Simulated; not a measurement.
# Photoemission of CH2 bridging a bond of a ZnO sheet in every 8 sites, part 4 of 5

What would XPS and angle-resolved spectra of CH2 bridging a bond of a ZnO sheet in every 8 sites look like?

DFT, PBE, plane-wave PAW, default files, scalar-relativistic.

So far, ionisation potential, upper face (eV): step 2 (the plain sheet) 5.23; step 3 (relaxation) 4.71.

In doubt: the core-hole state may not be the lowest (step 5), which bears on core levels.

### 4. Bands, DOS and potential (continued)

Sums over each group's atoms; left-over states aren't shared out by site. Site centres, by row:

```csv
group,element,shell,occupied states,centre of occupied part (eV),centre up to the window's top (eV)
centre,H,1s,1.637,-6.834,-3.339
centre,C,2s,1.162,-11.49,-8.241
centre,C,2p,3.404,-4.964,-3.303
centre,Zn,4s,0.7433,-5.67,-2.38e-4
centre,Zn,3d,9.944,-5.203,-5.174
next shell,O,2s,5.496,-17,-15.74
next shell,O,2p,15.85,-3.48,-2.984
next shell,Zn,4s,1.218,-7.62,0.1492
next shell,Zn,3d,19.9,-5.471,-5.442
far,Zn,4s,0.6204,-7.609,-0.04808
far,Zn,3d,9.95,-5.648,-5.618
far,O,2s,1.861,-17.23,-16
far,O,2p,5.391,-3.482,-2.933
```

Recipe: projected DOS times atomic cross section and asymmetry factor (linear light, 0° from the polarisation), occupied states only, Fermi edge at 77 K, a Lorentzian width of 0.1 eV growing by 0.08 eV per eV of binding energy, and a resolution of 0.6 eV. Each atom is damped by exp[−depth/(λ cos θ)], θ = 0° from the normal, λ from the universal curve. Curves are cut 10 eV under the photon energy, above any shell that the free atom's threshold puts out of reach, or at the lower edge of the window: 11.2 eV at 21.2 eV, 21.5 eV at 60 eV, 21.5 eV at 1486.7 eV, 21.5 eV at 5950 eV and 21.5 eV at 8047.8 eV. A star in tables and legends marks shells that hold the states left over by the projection (1.0 % of the filled ones), a stand-in for orbitals that the files don't project on. Matrix elements of the solid and inelastic losses aren't modelled, nor non-dipole terms, which matter above 3 keV.

How the area divides among the shells (%):

```csv
shell,21.2 eV,60 eV,1486.7 eV,5950 eV,8047.8 eV
H 1s,7.1,0.7,0.0,0.0,0.0
C 2s,1.2,1.8,1.0,2.0,2.1
C 2p,15.3,3.8,0.0,0.0,0.0
Zn 4s,0.1,0.3,2.7,18.6,25.0
Zn 3d,10.0,41.9,76.6,35.2,25.2
O 2s,0.0,8.2,17.7,43.0,46.6
O 2p,66.1,43.3,1.8,0.8,0.6
```

The largest force component on a free atom is 0.015 eV/Å, so the atoms are at rest for these settings too. The starting moments died away, so the state found is non-magnetic.

### 5. Core holes

XPS shifts tell sites apart. Each chosen atom gets a core hole in a self-consistent pass of its own.

input.yaml reads:

```yaml
crystal:
  lattice:
    - [6.58, 0.0, 0.0]
    - [-3.29, 5.6984471569, 0.0]
    - [0.0, 0.0, 15.9452829221]
  atoms:
    - { symbol: H, position: [0.4471460573, 0.3572732464, 0.5785529985], spin: 0.3 }
    - { symbol: H, position: [0.4476954455, 0.088998757, 0.5777725949], spin: 0.3 }
    - { symbol: C_h, position: [0.4608259199, 0.2305337803, 0.5372504312], spin: 0.3 }
    - { symbol: Zn_h, position: [0.1789092905, 0.8258371546, 0.4320184895] }
    - { symbol: O_h, position: [0.8570216068, 0.1862125331, 0.4079728824], spin: 0.3 }
    - { symbol: O, position: [0.2598085464, 0.1306016009, 0.4791008816], spin: 0.3 }
    - { symbol: O, position: [0.8562027763, 0.6733398964, 0.407869977], spin: 0.3 }
    - { symbol: Zn_h, position: [0.7280709509, 0.3656534048, 0.4594940939], spin: 0.3 }
    - { symbol: Zn, position: [0.7061681362, 0.8548404192, 0.4178817215] }
    - { symbol: Zn, position: [0.179950428, 0.3550613925, 0.4321337831] }
    - { symbol: O_h, position: [0.3685284271, 0.68533897, 0.4308302384] }
magnetization:
  spin_polarized: true
kpoints:
  mp_grid: { grid: [12, 12, 1] }
scf:
  occupations: { method: fermi_dirac, width: 0.03 }
  n_extra_bands: 10
hamiltonian:
  xc: pbe
  pseudopotentials: { kind: paw }
output:
  forces: true
  write_potential: true
  volumetric_format: []
  core_levels:
    shells: { C_h: "1s", Zn_h: "2p", O_h: "1s" }
    counted_from: conduction_bottom
efield:
  axis: 3
  dipole_correction: true
```

Run with:

```bash
$ dft run input.yaml --threads 8 --pin off --max-ram 12288MiB --backend cpu --events-out ev --progress --plain --runs-dir out
```

Numbers of over 12 decimals in the logs are rounded to 6 here.

Log:

```text
[...]
Crystal: 11 atoms, lattice volume = 597.881 Å³
Basis set: ecut = 420 eV, 11621 PW (Γ), exchange–correlation on 90×90×216 points (8 copies of the dense FFT grid, shifted against one another)
Bands: 49, of which v1, the nominal top of the filled ones, is band 39 counted from 1 (38 counted from 0)
Symmetry: 1 space group operations
k-points: 74 of 144 (time reversal used)
[...]
Starting moments: Σ|m| = 2.1 μB on 7 of 11 sites
[...]
SCF iter   1: F=—  HF=-15836.318034 eV  |F-HF|=—  |Δ(HF+E_count)|=         —  Δρ=4.02e-2 (↑3.00e-2 ↓4.02e-2)  dr2=3.30e1  dr2_m=5.26e-1  M=0.000 μB ∫|m|=0.243 μB  β_m=0.30  ethr=3.10e-3  p=-0.000 e·Å  D=-2.07e-6 V/Å  ΔV_dip=0.00 eV  dr2_dipole=1.39e-3  V_vac-E_F(+/−)=6.52/6.52 eV  ⟨swp⟩=10.9  Hψ=36161  notcnv=0
[...]
SCF iter  17: F=-15826.814325 eV  HF=-15826.814325 eV  |F-HF|=7.82e-11  |Δ(HF+E_count)|=  2.11e-10  Δρ=1.25e-7 (↑1.08e-7 ↓1.25e-7)  dr2=8.53e-11  dr2_m=5.21e-11  M=0.000 μB ∫|m|=0.000 μB  ethr=1.00e-12  p=0.066 e·Å  D=1.99e-2 V/Å  ΔV_dip=-0.32 eV  dr2_dipole=4.62e-13  V_vac-E_F(+/−)=3.93/4.25 eV  ⟨swp⟩=5.9  Hψ=40206  notcnv=0
SCF 1 converged in 17 iterations: F = -15826.814325 eV  dr2 = 8.53e-11
[...]
── core hole 1/5: 1s of C_h 2 ──
── 1s of C_h 2: 284.376 eV over the cell without the hole, in 13 iterations ──
── core hole 2/5: 2p of Zn_h 3 ──
── 2p of Zn_h 3: 1025.882 eV over the cell without the hole, in 11 iterations ──
── core hole 3/5: 1s of O_h 4 ──
── 1s of O_h 4: 529.377 eV over the cell without the hole, in 12 iterations ──
── core hole 4/5: 2p of Zn_h 7 ──
── 2p of Zn_h 7: 1025.763 eV over the cell without the hole, in 10 iterations ──
── core hole 5/5: 1s of O_h 10 ──
── 1s of O_h 10: 529.702 eV over the cell without the hole, in 11 iterations ──
SCF converged after 17 iterations
Magnetization: 0.0000 μB (39.0000 up, 39.0000 down)
Absolute magnetization: 0.0000 μB (∫|ρ↑−ρ↓|, with the PAW one-centre terms)
[...]
Per-site moments (μB) at R_I (Å): [(1.5313511702473747e-7, 0.454193), (1.515888988601576e-7, 0.454090), (-9.5783711736717e-7, 0.454090), (-3.750626509692526e-8, 0.775381), (2.1236641224505393e-7, 0.775795), (-2.3986663297168237e-7, 0.607913), (2.0521169536675585e-7, 0.775381), (-8.45593412469796e-8, 0.802034), (-9.169212102579195e-9, 0.782684), (-3.792946479358041e-8, 0.775795), (-1.5144860703747472e-7, 0.778874)]
Free energy (F): -15826.814325 eV
[...]
Internal energy: -15826.814325 eV  (E = F + TS)
E sigma→0 (E₀):  -15826.814325 eV
Fermi energy:    -1.824895 eV
Dipole field:    D = 0.019916 V/Å  (p = 0.065803 e·Å, saw-weighted, corrected)
Work function:   Φ+ = 3.9336 eV   Φ− = 4.2511 eV
[...]
--- Forces (eV/Å), atoms counted from 1 ---
  atom   1  H        0.00653391    -0.00799256    -0.00617492
  atom   2  H        0.00076688     0.00615718     0.00004473
  atom   3  C_h     -0.01519586     0.00064611     0.00361499
  atom   4  Zn_h     0.01468631     0.00853213    -0.00141568
  atom   5  O_h     -0.01429780     0.01034625     0.00555429
  atom   6  O        0.01439558     0.00310752     0.00605844
  atom   7  O       -0.00052369    -0.01315183     0.00234173
  atom   8  Zn_h     0.00162862    -0.01095371    -0.00377297
  atom   9  Zn      -0.00202187    -0.00477666    -0.00943047
  atom  10  Zn      -0.00039976     0.00831829     0.00065107
  atom  11  O_h     -0.00557282    -0.00023151     0.00253070
  max |Σ_I F_I| component: 1.91e-6 eV/Å
--- Band table (eV; the first three rows and the last of 148) ---
  k-point 0 ↑: bands = [... 35 lower, -4.1333, -3.7432, -3.4156, -2.6280, -1.1522, 0.8270, 1.8188, 1.9578, ... 6 higher]
  k-point 1 ↑: bands = [... 35 lower, -4.1607, -3.7657, -3.4655, -2.6236, -1.0849, 0.8435, 1.8335, 1.9856, ... 6 higher]
  k-point 2 ↑: bands = [... 35 lower, -4.2125, -3.8291, -3.5882, -2.6163, -0.9002, 0.8896, 1.8690, 2.0628, ... 6 higher]
  k-point 73 ↓: bands = [... 35 lower, -4.2354, -4.0828, -4.0421, -2.6161, 0.1505, 0.8077, 1.3944, 2.0030, ... 6 higher]
--- Core levels from the conduction bottom, as differences alone (as output.core_levels.counted_from types it; a hole's nearest image at 6.6 Å) ---
  atom         alike  shell      binding/eV   shift/eV difference/eV images/eV   SCF
  C_h 2            1     1s               –     +0.000       284.376         –    13
  Zn_h 3           1     2p               –     +0.000      1025.882         –    11
  O_h 4            1     1s               –     +0.000       529.377         –    12
  Zn_h 7           1     2p               –     -0.119      1025.763         –    10
  O_h 10           1     1s               –     +0.326       529.702         –    11
  the dataset of C_h with a 1s hole: scattering error 0.003 eV (0.001 eV in the local channel); free atom: scalar-relativistic, large and small components
  the dataset of Zn_h with a 2p hole: scattering error 0.008 eV; free atom: scalar-relativistic, large and small components
  the two lines of Zn_h's 2p: 2p1/2 +15.578 eV and 2p3/2 -7.789 eV off its levels, 1 : 2 in strength
  the dataset of O_h with a 1s hole: scattering error 0.001 eV (0.001 eV in the local channel); free atom: scalar-relativistic, large and small components
  C_h 2 1s: seeded_moment_not_kept, stability_check_not_made
  Zn_h 3 2p: seeded_moment_not_kept, stability_check_not_made
  O_h 4 1s: seeded_moment_not_kept, stability_check_not_made
  Zn_h 7 2p: seeded_moment_not_kept, stability_check_not_made
  O_h 10 1s: seeded_moment_not_kept, stability_check_not_made
```

It took 17 min on 8 threads of Arm Neoverse N1, shared host; peak memory 3.7 GiB; 2.2 h of CPU time.

Levels are total-energy differences with one electron taken from the core. The electron stays in the lowest empty state, so these are excitation energies, not binding energies. The hole's nearest image is 6.6 Å away.

```csv
atom,region,shell,level (eV),shift (eV),"potential at nucleus, shift (V)",j lines (eV),doubts
C3,1.1 Å from H1,1s,284.38,-,+0.00,-,"seeded moment not kept, stability check not made"
Zn4,3.8 Å from H1,2p,1025.88,+0.12,+0.40,1041.46 / 1018.09,"seeded moment not kept, stability check not made"
O5,4.4 Å from H1,1s,529.38,-0.33,-0.50,-,"seeded moment not kept, stability check not made"
Zn8,2.6 Å from H1,2p,1025.76,+0.00,+0.00,1041.34 / 1017.97,"seeded moment not kept, stability check not made"
O11,3.4 Å from H1,1s,529.70,+0.00,+0.00,-,"seeded moment not kept, stability check not made"
```

Levels of p, d and f shells are means over their two j lines, weighted by degeneracy; the splitting comes from the atom's own solve. Shifts count from the last listed atom of each element. With the electron kept in the cell, its attraction to the hole differs by site and enters these shifts. A higher potential at the nucleus binds core electrons more tightly, so that column is a rough initial-state shift.

The Zn 2p3/2 lines of the listed atoms alone (other atoms of the cell aren't counted), as Gaussians 0.8 eV wide, no depth weighting. Intensity against Zn 2p3/2 level; read off at these points:

```csv
Zn 2p3/2 level (eV),intensity (%)
1016.50,0.00498
1016.60,0.0175
1016.70,0.0561
1016.80,0.165
1016.90,0.449
1017.00,1.12
1017.10,2.56
1017.20,5.38
1017.30,10.4
1017.40,18.5
1017.50,30.2
1017.60,45.4
1017.70,62.6
1017.80,79.5
1017.90,92.8
1018.00,99.5
1018.04,100
1018.10,98.2
1018.20,89.1
1018.30,74.3
1018.40,57.0
1018.50,40.2
1018.60,26.0
1018.70,15.5
1018.80,8.49
1018.90,4.27
1019.00,1.98
1019.10,0.840
1019.20,0.328
1019.30,0.118
1019.40,0.0388
1019.50,0.0118
```

The O 1s lines of the listed atoms alone (other atoms of the cell aren't counted), as Gaussians 0.5 eV wide, no depth weighting. Intensity against O 1s level; read off at these points:

```csv
O 1s level (eV),intensity (%)
528.40,0.00173
528.60,0.0838
528.80,1.70
529.00,14.2
529.20,51.6
529.40,91.1
529.55,100.0
529.60,98.3
529.80,69.6
530.00,26.0
530.20,4.34
530.40,0.306
530.60,0.00889
```

No moment survives the cycle: this start ends non-magnetic.

### 6. A slab without images along the normal

Cutting the Coulomb interaction along the normal removes the images by another route.

input.yaml reads:

```yaml
crystal:
  lattice:
    - [6.58, 0.0, 0.0]
    - [-3.29, 5.6984471569, 0.0]
    - [0.0, 0.0, 15.9452829221]
  atoms:
    - { symbol: H, position: [0.4471460573, 0.3572732464, 0.5785529985], spin: 0.3 }
    - { symbol: H, position: [0.4476954455, 0.088998757, 0.5777725949], spin: 0.3 }
    - { symbol: C, position: [0.4608259199, 0.2305337803, 0.5372504312], spin: 0.3 }
    - { symbol: Zn, position: [0.1789092905, 0.8258371546, 0.4320184895] }
    - { symbol: O, position: [0.8570216068, 0.1862125331, 0.4079728824], spin: 0.3 }
    - { symbol: O, position: [0.2598085464, 0.1306016009, 0.4791008816], spin: 0.3 }
    - { symbol: O, position: [0.8562027763, 0.6733398964, 0.407869977], spin: 0.3 }
    - { symbol: Zn, position: [0.7280709509, 0.3656534048, 0.4594940939], spin: 0.3 }
    - { symbol: Zn, position: [0.7061681362, 0.8548404192, 0.4178817215] }
    - { symbol: Zn, position: [0.179950428, 0.3550613925, 0.4321337831] }
    - { symbol: O, position: [0.3685284271, 0.68533897, 0.4308302384] }
  periodic: [true, true, false]
magnetization:
  spin_polarized: true
kpoints:
  mp_grid: { grid: [12, 12, 1] }
scf:
  occupations: { method: fermi_dirac, width: 0.03 }
  n_extra_bands: 14
hamiltonian:
  xc: pbe
  pseudopotentials: { kind: paw }
output:
  forces: true
  write_potential: true
  volumetric_format: []
  dos:
    projected: true
    de: 0.05
    e_range: [-30, 12]
    method: { smearing: { sigma: 0.15, scheme: gaussian } }
```

Log:

```text
Warning: crystal.periodic: the lattice vector that does not repeat stood 0.000° off the slab's normal, 15.945 Å along it as the deck builds it. The run solves the slab on a vector along the normal, 29.243 Å long, with every atom where it was (on the deck's vector they left 13.22 Å outside them, and the widest stretch free of ions among them is 0.93 Å). A fractional position that the run reports is one of the run's ce [...]
crystal.periodic: the lattice vector that does not repeat stood 0.000° off the slab's normal, 15.945 Å along it as the deck builds it. The run solves the slab on a vector along the normal, 29.243 Å long, with every atom where it was (on the deck's vector they left 13.22 Å outside them, and the widest stretch free of ions among them is 0.93 Å). A fractional position that the run reports is one of the run's cell, which [...]
[...]
Crystal: 11 atoms, lattice volume = 1096.496 Å³
Basis set: ecut = 420 eV, 21157 PW (Γ), exchange–correlation on 90×90×400 points (8 copies of the dense FFT grid, shifted against one another)
Bands: 53, of which v1, the nominal top of the filled ones, is band 39 counted from 1 (38 counted from 0)
Symmetry: 1 space group operations
[...]
k-points: 74 of 144 (time reversal used)
[...]
Starting moments: Σ|m| = 2.1 μB on 7 of 11 sites
[...]
SCF iter   1: F=—  HF=-15836.321868 eV  |F-HF|=—  |Δ(HF+E_count)|=         —  Δρ=2.97e-2 (↑2.21e-2 ↓2.97e-2)  dr2=3.30e1  dr2_m=5.26e-1  M=0.000 μB ∫|m|=0.242 μB  β_m=0.30  ethr=3.10e-3  ⟨swp⟩=16.1  Hψ=53888  notcnv=0  defer=99
[...]
SCF iter  17: F=-15826.814209 eV  HF=-15826.814209 eV  |F-HF|=1.44e-10  |Δ(HF+E_count)|=  7.82e-11  Δρ=8.79e-8 (↑8.79e-8 ↓7.39e-8)  dr2=3.41e-11  dr2_m=5.40e-11  M=0.000 μB ∫|m|=0.000 μB  ethr=1.00e-12  ⟨swp⟩=8.0  Hψ=45191  notcnv=0
SCF 1 converged in 17 iterations: F = -15826.814209 eV  dr2 = 3.41e-11
[...]
SCF converged after 17 iterations
Magnetization: 0.0000 μB (39.0000 up, 39.0000 down)
Absolute magnetization: 0.0000 μB (∫|ρ↑−ρ↓|, with the PAW one-centre terms)
[...]
Per-site moments (μB) at R_I (Å): [(1.5873823430831543e-8, 0.454193), (1.503515482644355e-8, 0.454090), (-6.77295512526797e-7, 0.454090), (-4.798388793329138e-8, 0.775381), (3.7830267655291326e-7, 0.775795), (-1.8340178418763567e-7, 0.607913), (3.756032381737773e-7, 0.775381), (-1.0004885792801813e-7, 0.802034), (-1.491653796681977e-8, 0.782684), (-4.89179466256524e-8, 0.775795), (-5.14256683484376e-7, 0.778874)]
Free energy (F): -15826.814209 eV
[...]
Internal energy: -15826.814209 eV  (E = F + TS)
E sigma→0 (E₀):  -15826.814209 eV
Fermi energy:    -4.092391 eV
[...]
--- Forces (eV/Å), atoms counted from 1 ---
  atom   1  H      0.00652933    -0.00799623    -0.00621021
  atom   2  H      0.00076145     0.00615593     0.00000620
  atom   3  C     -0.01519315     0.00064640     0.00365609
  atom   4  Zn     0.01468637     0.00855996    -0.00140948
  atom   5  O     -0.01432010     0.01035683     0.00557226
  atom   6  O      0.01441214     0.00311702     0.00606443
  atom   7  O     -0.00052507    -0.01317684     0.00235927
  atom   8  Zn     0.00163716    -0.01094855    -0.00379575
  atom   9  Zn    -0.00203121    -0.00478234    -0.00944194
  atom  10  Zn    -0.00037620     0.00830492     0.00065722
  atom  11  O     -0.00558172    -0.00023615     0.00254128
  max |Σ_I F_I| component: 1.00e-6 eV/Å
--- Band table (eV; the first three rows and the last of 148) ---
  k-point 0 ↑: bands = [... 35 lower, -6.4007, -6.0107, -5.6830, -4.8954, -3.4197, -1.4426 (-1.4426°), -0.4709 (-0.4723°), -0.2423 (-0.2506°), ... 10 higher]
  k-point 1 ↑: bands = [... 35 lower, -6.4282, -6.0332, -5.7330, -4.8911, -3.3524, -1.4260 (-1.4260°), -0.4552 (-0.4564°), -0.2159 (-0.2239°), ... 10 higher]
  k-point 2 ↑: bands = [... 35 lower, -6.4801, -6.0967, -5.8557, -4.8838, -3.1677, -1.3797 (-1.3797°), -0.4169 (-0.4177°), -0.1458 (-0.1520°), ... 10 higher]
  k-point 73 ↓: bands = [... 35 lower, -6.5029, -6.3503, -6.3096, -4.8836, -2.1169, -1.4597, -0.8736 (-0.8736°), -0.2679 (-0.2679°), ... 10 higher]
  ° read free of the cell's end (the report's vacuum.weakly_bound_levels)
```

Wall time 9.1 min (8 threads); peak memory 6.4 GiB; 71 min of CPU time.

Numbers from this step:

```
free energy  : -15826.8142 eV
Fermi energy : -4.092 eV
```

Maxima picked by a test of local sharpness, so broad peaks and shoulders can be missing; peaks within 0.45 eV of a curve's cut are left out. Valence peaks, by row:

```csv
photon energy (eV),binding energy (eV),height (% of the maximum within 13 eV),main shell,its share (%)
21.2,5.676,93.18,Zn 3d,50.47
21.2,4.276,45.72,O 2p,60.79
21.2,3.576,53.92,O 2p,69.95
21.2,3.176,53.33,O 2p,80.69
21.2,2.326,98.08,O 2p,89.8
21.2,1.626,100,O 2p,93.31
21.2,0.02559,55.56,O 2p,55.37
40.8,19.48,4.892,O 2s,60.55
40.8,17.53,7.451,O 2s,89.13
40.8,10.98,9.713,C 2s,37.6
40.8,5.576,100,Zn 3d,81.35
40.8,3.626,30.06,O 2p,62.37
40.8,3.176,29.68,O 2p,73.37
40.8,2.326,51.8,O 2p,84.94
40.8,1.626,52.45,O 2p,87.73
40.8,0.02559,26.02,O 2p,62.78
400,17.53,6.143,O 2s,88.35
400,5.576,100,Zn 3d,99.12
400,2.376,9.324,Zn 3d,75.29
1487,19.48,5.625,O 2s,90.94
1487,17.53,14.93,O 2s,92.45
1487,5.576,100,Zn 3d,98.82
1487,2.376,9.223,Zn 3d,75.81
5415,19.48,19.15,O 2s,90.14
5415,17.53,52.74,O 2s,90.42
5415,10.98,7.865,C 2s,43
5415,5.526,100,Zn 3d,94.85
5415,2.326,12.55,Zn 3d,53.12
5415,0.02559,7.046,Zn 4s,56.45
```

From the valence-band maximum. Table of planar mean, electrostatic potential by z:

```csv
z (Å),"planar mean, electrostatic potential (eV)"
0,5.03
1,5.03
2,5.03
3,5.03
4,5.02
5,4.85
6,0.404
7,-9.27
8,0.528
9,2.55
10,4.54
11,4.70
12,4.71
13,4.71
14,4.71
15,4.71
16,4.71
17,4.71
18,4.71
19,4.71
20,4.71
21,4.71
22,4.74
23,5.00
24,5.03
25,5.03
26,5.03
27,5.03
28,5.03
29,5.03
```

Spectra as before, but with a recipe of its own (widths, and in some runs the light), which changes peak heights and what is resolved: Gaussian 0.1 eV, Lorentzian 0.2 eV plus 0.03 times the binding energy, unpolarised light, analyser at 54.7°, emission 30° from the normal, Fermi edge at 77 K; some photon energies differ too.

The two runs compared:

```csv
quantity,this run,base run,difference
"ionisation potential, upper face (eV)",4.7079,4.708,-1.0e-4
upper vacuum level less the lowest empty level (Kohn–Sham affinity) (eV),3.2608,3.2609,-1.0e-4
gap on the k-mesh (eV),1.4471,1.4471,3.2e-5
```

The ionisation potential, upper vacuum level less the lowest empty level (Kohn–Sham affinity) and gap on the k-mesh move by 0.00 eV at most against the base run, so this change doesn't matter for them.

[end of part 4 of 5]

[Logs are printed without paths, hosts, clocks, repeated set-up lines and the standing remarks that a program may print on its own settings, such as how far it seeks lower states.]

[Hosts, paths, dates, database ids (printed as entryN), source tags and the programs' standing remarks are cut or masked in the printed files.]

[Maps of the electrostatic potential energy from the program leave out the sawtooth potential of an applied field or a dipole correction, so their vacuum need not be flat; work functions include it.]
